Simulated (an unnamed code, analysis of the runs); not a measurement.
# Scatterers in a linear Cr chain

Which defect blocks the current most, and in which spin?

Calculated with the unnamed code; DFT PBE, plane waves, PAW; relaxation of a chain's period, in the first sound run; inputs show where later runs differ.

Most raw output is cut from this account.

In doubt: warnings of the run leave room for a lower electronic state (steps 4, 6), so energies may not be the lowest and differences between runs may mislead.

**1. Set-up**

The cell holds 1 atom: 1 Cr. Its edges and angles: a = 7.500 Å, b = 7.500 Å, c = 2.585 Å, α = 90.0°, β = 90.0°, γ = 90.0°. Vacuum lies along a and b. The structure's axis is c.

**2. Relaxation of atoms and period**

Band widths follow the bond lengths, so the chain is relaxed first. The atoms and the third cell vector are free; the box across stays fixed as vacuum. Moments are seeded so that a magnetic state can form if it lies lower. A Fermi-Dirac smearing is set since the result may be a metal. The pressure printed is a third of the stress's trace over the whole box, vacuum included; only the stress along the axis is relaxed.

The input, input.yaml:

```yaml
crystal:
  lattice:
    - [7.5, 0.0, 0.0]
    - [0.0, 7.5, 0.0]
    - [0.0, 0.0, 2.5854]
  atoms:
    - { symbol: Cr, position: [0.5, 0.5, 0.0], spin: 5.0 }
magnetization:
  spin_polarized: true
kpoints:
  mp_grid: { grid: [1, 1, 31] }
scf:
  occupations: { method: fermi_dirac, width: 0.05 }
hamiltonian:
  xc: pbe
relax:
  cell: { fix: [a, b, alpha, beta, gamma] }
  max_steps: 60
```

Launch:

```sh
$ dft run input.yaml --threads 4 --pin off --max-ram 8192MiB --backend cpu --events-out ev --progress --plain --runs-dir out
```

Wall time 11 s (4 threads of Arm Neoverse N1, shared host); peak memory 0.42 GiB; 38 s of CPU time.

Step by step:

```tsv
step	energy less that of the first step (eV)	largest force component (eV/Å)	pressure (GPa)	volume (Å³)
1	0.0000	0.0000	0.63	145.43
2	-0.0532	0.0000	0.18	150.93
3	-0.0667	0.0000	-0.06	154.82
4	-0.0676	0.0000	-0.13	156.20
5*	-0.0690	0.0000	-0.11	156.20
```

Relaxation steps marked * repeat the geometry before them on a plane-wave basis chosen anew for their cell, so energy and pressure can jump there.

```tsv
cell as run	before	after	change
c (Å)	2.585	2.777	+7.4 %
```

Final coordinates:

```xyz
1
Lattice="7.5000 0.0000 0.0000 0.0000 7.5000 0.0000 0.0000 0.0000 2.7769" Properties=species:S:1:pos:R:3
Cr    3.7500    3.7500    0.0000
```

Numbers from this step:

```
energy at zero smearing    : -3374.3259 eV
total moment               : 5.081 μB
absolute moment            : 5.082 μB
cell length along the wire : 2.777 Å
```

Site moment by atom:

```tsv
atom	site moment (μB)
Cr1	4.18
```

The cell's length comes to 2.777 Å with an absolute moment of 5.08 μB a cell.

**3. Bands of the perfect wire**

This step: DFT PBE, plane waves, PAW; channels and complex bands of a perfect chain (unnamed code).

At the relaxed period the Bloch states of the perfect chain are found at each energy: those that move forward count the open channels, and those that decay describe how a disturbance dies away inside the wire itself. An energy step of 0.035 eV is under the 0.039 eV that the program asks for its thermal average at 300 K.

input.yaml, the sections that differ from step 2:

```yaml
crystal:
  lattice:
    - [7.5, 0.0, 0.0]
    - [0.0, 7.5, 0.0]
    - [0.0, 0.0, 2.7769400866]
  atoms:
    - { symbol: Cr, position: [0.5, 0.5, 0.0], spin: 4.18 }
kpoints:
  mp_grid: { grid: [1, 1, 29] }
output:
  transmission:
    e_range: [-2, 2]
    de: 0.035
    kmesh: [1, 1]
    reduced_basis: true
    leads: [[0, 0]]
# magnetization, scf, hamiltonian: as in step 2
# relax: removed
```

Wall time 30 s (4 threads); peak memory 0.47 GiB.

Numbers from this step:

```yaml
energy_at_zero_smearing: -3374.3289 eV
total_moment: 5.092 μB
absolute_moment: 5.093 μB
channels_at_the_energy_nearest_the_fermi_level_spin_up: 3
channels_at_the_energy_nearest_the_fermi_level_spin_down: 1
conductance_of_the_lead_as_this_run_defines_it: 1.950 G₀
band_gap: 0 eV
```

Open channels of the lead against energy, zero at the Fermi level:

```tsv
energy (eV)	spin up	spin down
-2.000	1	0
-1.790	1	0
-1.615	1	0
-1.405	3	0
-1.195	4	1
-0.985	4	1
-0.810	6	1
-0.600	6	1
-0.390	4	1
-0.215	3	1
-0.005	3	1
0.205	1	1
0.415	1	1
0.590	1	1
0.800	1	1
1.010	1	1
1.185	1	1
1.395	1	1
1.605	3	1
1.815	2	4
```

Spin up; the slowest values at each energy, most degenerate partners merged, listed up to 1.5 1/Å. Im kz of the slowest decaying states against energy, zero at the Fermi level:

```tsv
energy (eV)	decay 1 (Å⁻¹)	decay 2 (Å⁻¹)	decay 3 (Å⁻¹)	decay 4 (Å⁻¹)
-2.000	0.453	0.558	0.949	0.974
-1.790	0.333	0.470	0.882	0.905
-1.615	0.171	0.376	0.816	0.838
-1.405	0.198	0.718	0.739	1.14
-1.195	0.583	0.603	1.12	1.16
-0.985	0.353	0.377	1.10	1.13
-0.810	1.08	1.11	1.28	1.44
-0.600	1.06	1.08	1.25	1.42
-0.390	0.361	0.365	1.05	1.05
-0.215	0.104	0.554	0.557	1.03
-0.005	0.305	0.692	0.695	0.997
0.205	0.129	0.407	0.790	0.792
0.415	0.189	0.479	0.865	0.866
0.590	0.211	0.528	0.906	0.917
0.800	0.218	0.576	0.872	0.951
1.010	0.207	0.617	0.836	0.938
1.185	0.183	0.647	0.804	0.927
1.395	0.129	0.679	0.765	0.915
1.605	0.707	0.724	0.904	0.921
1.815	0.0338	0.680	0.733	0.884
```

Spin down; the slowest values at each energy, most degenerate partners merged, listed up to 1.5 1/Å. The Im kz of the slowest decaying states by energy, zero at the Fermi level:

```tsv
energy (eV)	decay 1 (Å⁻¹)	decay 2 (Å⁻¹)	decay 3 (Å⁻¹)	decay 4 (Å⁻¹)
-2.000	0.374	0.995	1.15	1.26
-1.790	0.315	0.968	1.13	1.24
-1.615	0.255	0.944	1.10	1.22
-1.405	0.153	0.915	1.07	1.20
-1.195	0.885	1.04	1.17	1.17
-0.985	0.854	1.01	1.15	1.15
-0.810	0.827	0.986	1.12	1.13
-0.600	0.793	0.951	1.10	1.10
-0.390	0.757	0.914	1.07	1.08
-0.215	0.726	0.882	1.04	1.05
-0.005	0.686	0.840	1.01	1.03
0.205	0.643	0.794	0.980	0.998
0.415	0.597	0.744	0.946	0.969
0.590	0.554	0.698	0.916	0.944
0.800	0.498	0.636	0.878	0.913
1.010	0.432	0.565	0.836	0.881
1.185	0.367	0.493	0.799	0.853
1.395	0.264	0.386	0.750	0.819
1.605	0.0550	0.218	0.694	0.783
1.815	0.63	0.735	0.746	0.855
```

By hand: the program gives 2.6866 × 10^14 S/m² over the cell's cross-section of 56.25 Å² = 5.625 × 10^-19 m², so one cell conducts 1.511 × 10^-4 S. Divided by G0 = 2e²/h = 7.748 × 10^-5 S this is 1.95 G0, a resistance of 6.62 kΩ.

At the computed energy nearest the Fermi level there are 3 spin-up and 1 spin-down channels, and the thermal average gives 1.95 G₀.

**4. The open system, 12 atoms, defect abrupt collinear domain wall**

This step: DFT PBE, plane waves, PAW; transmission of a junction in a chain (unnamed code).

System of this step: linear Cr chain, abrupt collinear domain wall. The cell holds 12 atoms: 12 Cr. Cell: a = 7.500 Å, b = 7.500 Å, c = 33.323 Å, α = 90.0°, β = 90.0°, γ = 90.0°. Vacuum lies along a and b. The structure's axis is c.

The cell is now read as a scatterer between two semi-infinite leads, named by two sites one period apart. The scattering states in its self-consistent potential are matched to the leads' states at each energy. One point across is taken, as for a wire in vacuum.

The input, input.yaml:

```yaml
crystal:
  lattice:
    - [7.5, 0.0, 0.0]
    - [0.0, 7.5, 0.0]
    - [0.0, 0.0, 33.3232810397]
  atoms:
    - { symbol: Cr, position: [0.5, 0.5, 0.0], spin: 4.18 }
    - { symbol: Cr, position: [0.5, 0.5, 0.083333333], spin: 4.18 }
    - { symbol: Cr, position: [0.5, 0.5, 0.166666667], spin: 4.18 }
    - { symbol: Cr, position: [0.5, 0.5, 0.25], spin: 4.18 }
    - { symbol: Cr, position: [0.5, 0.5, 0.333333333], spin: 4.18 }
    - { symbol: Cr, position: [0.5, 0.5, 0.416666667], spin: 4.18 }
    - { symbol: Cr, position: [0.5, 0.5, 0.5], spin: -4.18 }
    - { symbol: Cr, position: [0.5, 0.5, 0.583333333], spin: -4.18 }
    - { symbol: Cr, position: [0.5, 0.5, 0.666666667], spin: -4.18 }
    - { symbol: Cr, position: [0.5, 0.5, 0.75], spin: -4.18 }
    - { symbol: Cr, position: [0.5, 0.5, 0.833333333], spin: -4.18 }
    - { symbol: Cr, position: [0.5, 0.5, 0.916666667], spin: -4.18 }
magnetization:
  spin_polarized: true
kpoints:
  mp_grid: { grid: [1, 1, 4] }
scf:
  occupations: { method: fermi_dirac, width: 0.05 }
hamiltonian:
  xc: pbe
output:
  transmission:
    e_range: [-2, 2]
    de: 0.035
    kmesh: [1, 1]
    reduced_basis: true
    leads: [[2, 3], [8, 9]]
  write_potential: true
  write_density: true
  volumetric_format: npy
```

The job ended after 3.8 min (4 threads; peak memory 4.6 GiB; 14 min of CPU time).

This step gave:

- energy at zero smearing: -40492.1703 eV
- absolute moment: 60.57 μB
- transmission at the energy nearest the Fermi level, spin up: 0.9528
- transmission at the energy nearest the Fermi level, spin down: 0.9536
- step of the lead's Hamiltonian: 46.1 meV
- conductance of the junction: 0.9535 G₀

Table of transmission by energy, zero at the Fermi level:

```tsv
energy (eV)	spin up	spin down
-2.00	0	0
-1.90	0	0
-1.79	0	0
-1.69	0	0
-1.58	0	0
-1.48	0	0
-1.37	0	0
-1.23	0.162	0.165
-1.12	0.648	0.647
-1.02	0.735	0.734
-0.92	0.783	0.781
-0.81	0.818	0.816
-0.70	0.846	0.845
-0.60	0.870	0.869
-0.49	0.890	0.889
-0.39	0.907	0.906
-0.28	0.919	0.920
-0.18	0.936	0.936
-0.07	0.946	0.947
-0.01	0.953	0.954
0.07	0.959	0.959
0.17	0.966	0.967
0.28	0.973	0.974
0.38	0.979	0.979
0.48	0.984	0.984
0.59	0.988	0.989
0.69	0.992	0.992
0.80	0.995	0.995
0.91	0.997	0.997
1.01	0.998	0.998
1.11	0.997	0.998
1.22	0.994	0.995
1.36	0.982	0.983
1.47	0.960	0.962
1.57	0.907	0.911
1.68	0.734	0.740
1.78	0.301	0.300
1.89	0.498	0.497
1.99	0.644	0.644
```

The open channels of the lead by energy, zero at the Fermi level:

```tsv
energy (eV)	spin up	spin down
-2.000	1	0
-1.790	1	0
-1.615	1	0
-1.405	3	0
-1.195	4	1
-0.985	4	1
-0.810	6	1
-0.600	6	1
-0.390	4	1
-0.215	3	1
-0.005	3	1
0.205	1	1
0.415	1	1
0.590	1	1
0.800	1	1
1.010	1	1
1.185	1	1
1.395	1	1
1.605	3	1
1.815	2	4
```

Site moment by atom:

```tsv
atom	site moment (μB)
Cr1	4.16
Cr2	4.18
Cr3	4.18
Cr4	4.18
Cr5	4.18
Cr6	4.16
Cr7	-4.16
Cr8	-4.18
Cr9	-4.18
Cr10	-4.18
Cr11	-4.18
Cr12	-4.16
```

By hand: the program gives 1.3134 × 10^14 S/m² over the cell's cross-section of 56.25 Å² = 5.625 × 10^-19 m², so one cell conducts 7.388 × 10^-5 S. Divided by G0 = 2e²/h = 7.748 × 10^-5 S this is 0.954 G0, a resistance of 13.5 kΩ.

The conductance is 0.954 G₀, with 3 spin-up and 1 spin-down channels open in the lead. The lead's Hamiltonian steps by 46.1 meV, which the program calls too much for a lead.

**5. Landauer integrals, 12 atoms**

This step: Landauer integrals over the computed T(E), interpolated linearly between its energies (analysis of the runs above).

Conductance and thermopower are moments of T(E) over the thermal window; sliding the window along E stands for a gate that leaves T(E) rigid.

This step gave:

```yaml
conductance_at_300_k_interpolated_from_t_e: 0.9535 G₀
thermopower_at_300_k: -0.6666 μV/K
lorenz_number_over_l0: 0.9988
spin_polarisation_of_the_transmission: -0.04376 %
```

T(E) held rigid; rough near sharp steps of T(E). Conductance at 300 K against shift of the leads' level:

shift of the leads' level (eV), log10 conductance at 300 K (G₀) and a bar from the least value:
```
    -1.35       -2.3 
    -1.25       -0.8 ###################
    -1.15       -0.2 ###########################
    -1.05       -0.1 ############################
    -0.95       -0.1 ############################
    -0.85       -0.1 #############################
    -0.75       -0.1 #############################
    -0.65       -0.1 #############################
    -0.50       -0.1 #############################
    -0.40        0.0 #############################
    -0.30        0.0 #############################
    -0.20        0.0 ##############################
    -0.10        0.0 ##############################
     0.00        0.0 ##############################
     0.10        0.0 ##############################
     0.20        0.0 ##############################
     0.30        0.0 ##############################
     0.40        0.0 ##############################
     0.50        0.0 ##############################
     0.60        0.0 ##############################
     0.70        0.0 ##############################
     0.80        0.0 ##############################
     0.95        0.0 ##############################
     1.05        0.0 ##############################
     1.15        0.0 ##############################
     1.25        0.0 ##############################
     1.35        0.0 ##############################
     1.45        0.0 ##############################
     1.55        0.0 #############################
     1.65       -0.1 ############################
```

T(E) held rigid; rough near sharp steps of T(E). Table of thermopower at 300 K by shift of the leads' level:

shift of the leads' level (eV), thermopower at 300 K (μV/K) and a bar from the least value:
```
    -1.35       -462 
    -1.25       -171 ##################
    -1.15        -35 ##########################
    -1.05         -9 ############################
    -0.95         -4 ############################
    -0.85         -3 ############################
    -0.75         -2 ############################
    -0.65         -2 ############################
    -0.50         -1 ############################
    -0.40         -1 ############################
    -0.30          0 ############################
    -0.20         -2 ############################
    -0.10         -1 ############################
     0.00         -1 ############################
     0.10         -1 ############################
     0.20          0 ############################
     0.30          0 ############################
     0.40          0 ############################
     0.50          0 ############################
     0.60          0 ############################
     0.70          0 ############################
     0.80          0 ############################
     0.95          0 ############################
     1.05          0 ############################
     1.15          0 ############################
     1.25          0 ############################
     1.35          1 ############################
     1.45          2 #############################
     1.55          7 #############################
     1.65         26 ##############################
```

The two levels move by half the bias each and T(E) is held rigid. Table of current from the zero-bias T(E) by bias:

```tsv
bias (V)	current from the zero-bias T(E) (μA)
0.000	0
0.100	7.39
0.200	14.8
0.300	22.2
0.400	29.5
0.500	36.8
0.600	44.1
0.700	51.4
0.800	58.8
0.900	66.0
1.000	73.3
1.100	80.6
1.200	87.8
1.300	95.0
1.400	102
1.500	109
1.600	116
1.700	123
1.800	130
1.900	137
2.000	144
```

By hand, Mott's formula: S = −(π²k²T/3e) d ln T/dE, and π²k²T/3e = 7.33 μV/K × eV at 300 K. The computed T is 1.89 at -0.075 eV and 1.92 at +0.065 eV (both spins added), so d ln T/dE ≈ 0.0911 per eV and S ≈ -0.668 μV/K, against -0.667 from the integrals.

The thermopower is -0.667 μV/K. The Lorenz ratio is 1.00, where the Wiedemann-Franz law gives 1. Moving the level by up to 0.1 eV either way gives -0.87 to -0.57 μV/K.

**6. Relaxation of the scattering region**

This step: DFT PBE, plane waves, PAW; relaxation of a junction in a chain, ends held (unnamed code).

System of this step: linear Cr chain, NO placed at the side, bridge site. The cell holds 14 atoms: 12 Cr, 1 N and 1 O. Its edges and angles: a = 7.500 Å, b = 7.500 Å, c = 33.323 Å, α = 90.0°, β = 90.0°, γ = 90.0°. Regions: held atoms, 8 atoms (8 Cr); free atoms, 6 atoms (4 Cr, 1 N and 1 O). Vacuum lies along a and b. The structure's axis is c.

6 atoms at the defect are free to relax, while 8 stay where the perfect chain has them, so that the ends still repeat as a lead.

The input, input.yaml:

```yaml
crystal:
  lattice:
    - [7.5, 0.0, 0.0]
    - [0.0, 7.5, 0.0]
    - [0.0, 0.0, 33.3232810397]
  atoms:
    - { symbol: Cr, position: [0.5, 0.5, 0.0], spin: 4.18 }
    - { symbol: Cr, position: [0.5, 0.5, 0.083333333], spin: 4.18 }
    - { symbol: Cr, position: [0.5, 0.5, 0.166666667], spin: 4.18 }
    - { symbol: Cr, position: [0.5, 0.5, 0.25], spin: 4.18 }
    - { symbol: Cr, position: [0.5, 0.5, 0.333333333], spin: 4.18 }
    - { symbol: Cr, position: [0.5, 0.5, 0.416666667], spin: 4.18 }
    - { symbol: Cr, position: [0.5, 0.5, 0.5], spin: 4.18 }
    - { symbol: Cr, position: [0.5, 0.5, 0.583333333], spin: 4.18 }
    - { symbol: Cr, position: [0.5, 0.5, 0.666666667], spin: 4.18 }
    - { symbol: Cr, position: [0.5, 0.5, 0.75], spin: 4.18 }
    - { symbol: Cr, position: [0.5, 0.5, 0.833333333], spin: 4.18 }
    - { symbol: Cr, position: [0.5, 0.5, 0.916666667], spin: 4.18 }
    - { symbol: "N", position: [0.5, 0.709901383, 0.538792699], spin: 0.3 }
    - { symbol: O, position: [0.5, 0.865901383, 0.553797224], spin: 0.3 }
magnetization:
  spin_polarized: true
kpoints:
  mp_grid: { grid: [1, 1, 2] }
scf:
  occupations: { method: fermi_dirac, width: 0.05 }
hamiltonian:
  xc: pbe
relax:
  constraints: [{ sites: [0, 1, 2, 3, 8, 9, 10, 11] }]
  f_tol: 0.03
  max_steps: 40
```

Run time: 12 min. Hardware: 4 threads; peak memory 4.1 GiB.

Relaxation path (22 of 23):

```tsv
step	energy less that of the first step (eV)	largest force component (eV/Å)
1	0.0000	2.1255
2	-0.4780	1.5015
3	-0.4545	2.6945
4	-0.6721	0.1533
5	-0.6828	0.0606
6	-0.7050	0.0844
7	-0.7405	0.0962
8	-0.7569	0.0726
9	-0.7672	0.0906
10	-0.7881	0.3788
11	-0.8423	0.5324
13	-1.0787	0.8900
14	-1.1415	0.2644
15	-1.1765	0.1971
16	-1.2029	0.1703
17	-1.2210	0.1458
18	-1.2278	0.4405
19	-1.2338	0.2361
20	-1.2372	0.0865
21	-1.2388	0.0626
22	-1.2397	0.0149
23	-1.2400	0.0189
```

Relaxation step 3 was tried and not accepted.

Forces are held to the 2 operations that the run works with; a distortion that breaks them can't arise in this run.

The atoms that moved most (Å):

```tsv
atom	dx	dy	dz	length
Cr8	0.000	1.204	0.239	1.228
Cr5	0.000	-0.963	-0.131	0.972
Cr7	0.000	0.386	-0.441	0.587
Cr6	0.000	0.379	-0.447	0.586
N13	0.000	-0.251	-0.196	0.318
O14	0.000	-0.206	-0.169	0.266
```

Final coordinates:

```
Cr N O
1.0
     7.50000    0.00000    0.00000
     0.00000    7.50000    0.00000
     0.00000    0.00000   33.32328
Cr N O
12 1 1
Cartesian
  3.7500 3.7500 0.0000
  3.7500 3.7500 2.7769
  3.7500 3.7500 5.5539
  3.7500 3.7500 8.3308
  3.7500 2.7865 10.9766
  3.7500 4.1290 13.4379
  3.7500 4.1363 16.2202
  3.7500 4.9540 19.6780
  3.7500 3.7500 22.2155
  3.7500 3.7500 24.9925
  3.7500 3.7500 27.7694
  3.7500 3.7500 30.5463
  3.7500 5.0737 17.7586
  3.7500 6.2887 18.2853
```

This step gave:

```yaml
energy_at_zero_smearing: -41443.3679 eV
total_moment: 59.00 μB
absolute_moment: 60.25 μB
```

Site moment by atom:

```tsv
atom	site moment (μB)
Cr1	4.18
Cr2	4.17
Cr3	4.20
Cr4	4.18
Cr5	4.24
Cr6	4.16
Cr7	2.76
Cr8	2.93
Cr9	4.17
Cr10	4.20
Cr11	4.17
Cr12	4.18
N13	-0.23
O14	-0.14
```

The largest force component on a free atom ends at 0.019 eV/Å, under the limit of 0.03. N ends nearest to O at 1.32 Å, Cr at 1.80 Å and Cr at 1.92 Å; its sphere holds -0.23 μB. 4 atoms of the wire itself, hydrogen apart, moved by over 0.45 Å, up to 1.23 Å.

(Continued in part 2 of 3.)

[Logs are printed without paths, hosts, clocks, repeated set-up lines and the standing remarks that a program may print on its own settings, such as how far it seeks lower states.]

[Hosts, paths, dates, database ids (printed as entryN), source tags and the programs' standing remarks are cut or masked in the printed files.]
